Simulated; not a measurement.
# Calculated records

**1T-ZrSeTe monolayer in a perpendicular field**

The cell holds 3 atoms: 1 Te, 1 Zr and 1 Se. Its edges and angles: a = 3.771 Å, b = 3.771 Å, c = 21.370 Å, α = 90.0°, β = 90.0°, γ = 120.0°. Vacuum lies along c.

```xyz
3
Lattice="3.7705 0.0000 0.0000 -1.8853 3.2654 0.0000 0.0000 0.0000 21.3700" Properties=species:S:1:pos:R:3
Te    1.8853    1.0885    9.0000
Zr    0.0000    0.0000   10.8878
Se    0.0000    2.1769   12.3700
```

```
method                                     : plane-wave DFT, LDA, built-in PAW (and 1 further level or step)
program                                    : unnamed code
settings of one run                        : cutoff 420 eV, 12×12×1 k-mesh, smearing width 0.02585 eV, 1 layers, stack 1T-ZrSeTe monolayer
cost                                       : 8 runs, 5.9 min in all on 2 threads of Arm Neoverse N1, shared host (the runs of this entry)
notes                                      : The program’s warnings: xc potential rough in thin density. There is no gap over 0.03 eV, with or without the field. The main runs have no spin polarisation; a magnetic state could lie lower and would change these results. Spin-orbit coupling is left out, which matters for the bands of elements this heavy.
gap without field                          : none
work function, upper face                  : 5.13 eV
step between the vacuum levels             : 0.0260 eV
equivalent conductor thickness, atoms held : 5.70 Å
```

The induced dipole equals that of a perfect conductor 5.70 Å thick, while the outer atoms lie 3.37 Å apart. The two faces differ: the vacuum level above lies 0.03 eV higher than the one below.

[Logs are printed without paths, hosts, clocks, repeated set-up lines and the standing remarks that a program may print on its own settings, such as how far it seeks lower states.]

[Hosts, paths, dates, database ids (printed as entryN), source tags and the programs' standing remarks are cut or masked in the printed files.]

[Maps of the electrostatic potential energy from the program leave out the sawtooth potential of an applied field or a dipole correction, so their vacuum need not be flat; planar profiles and work functions include it.]
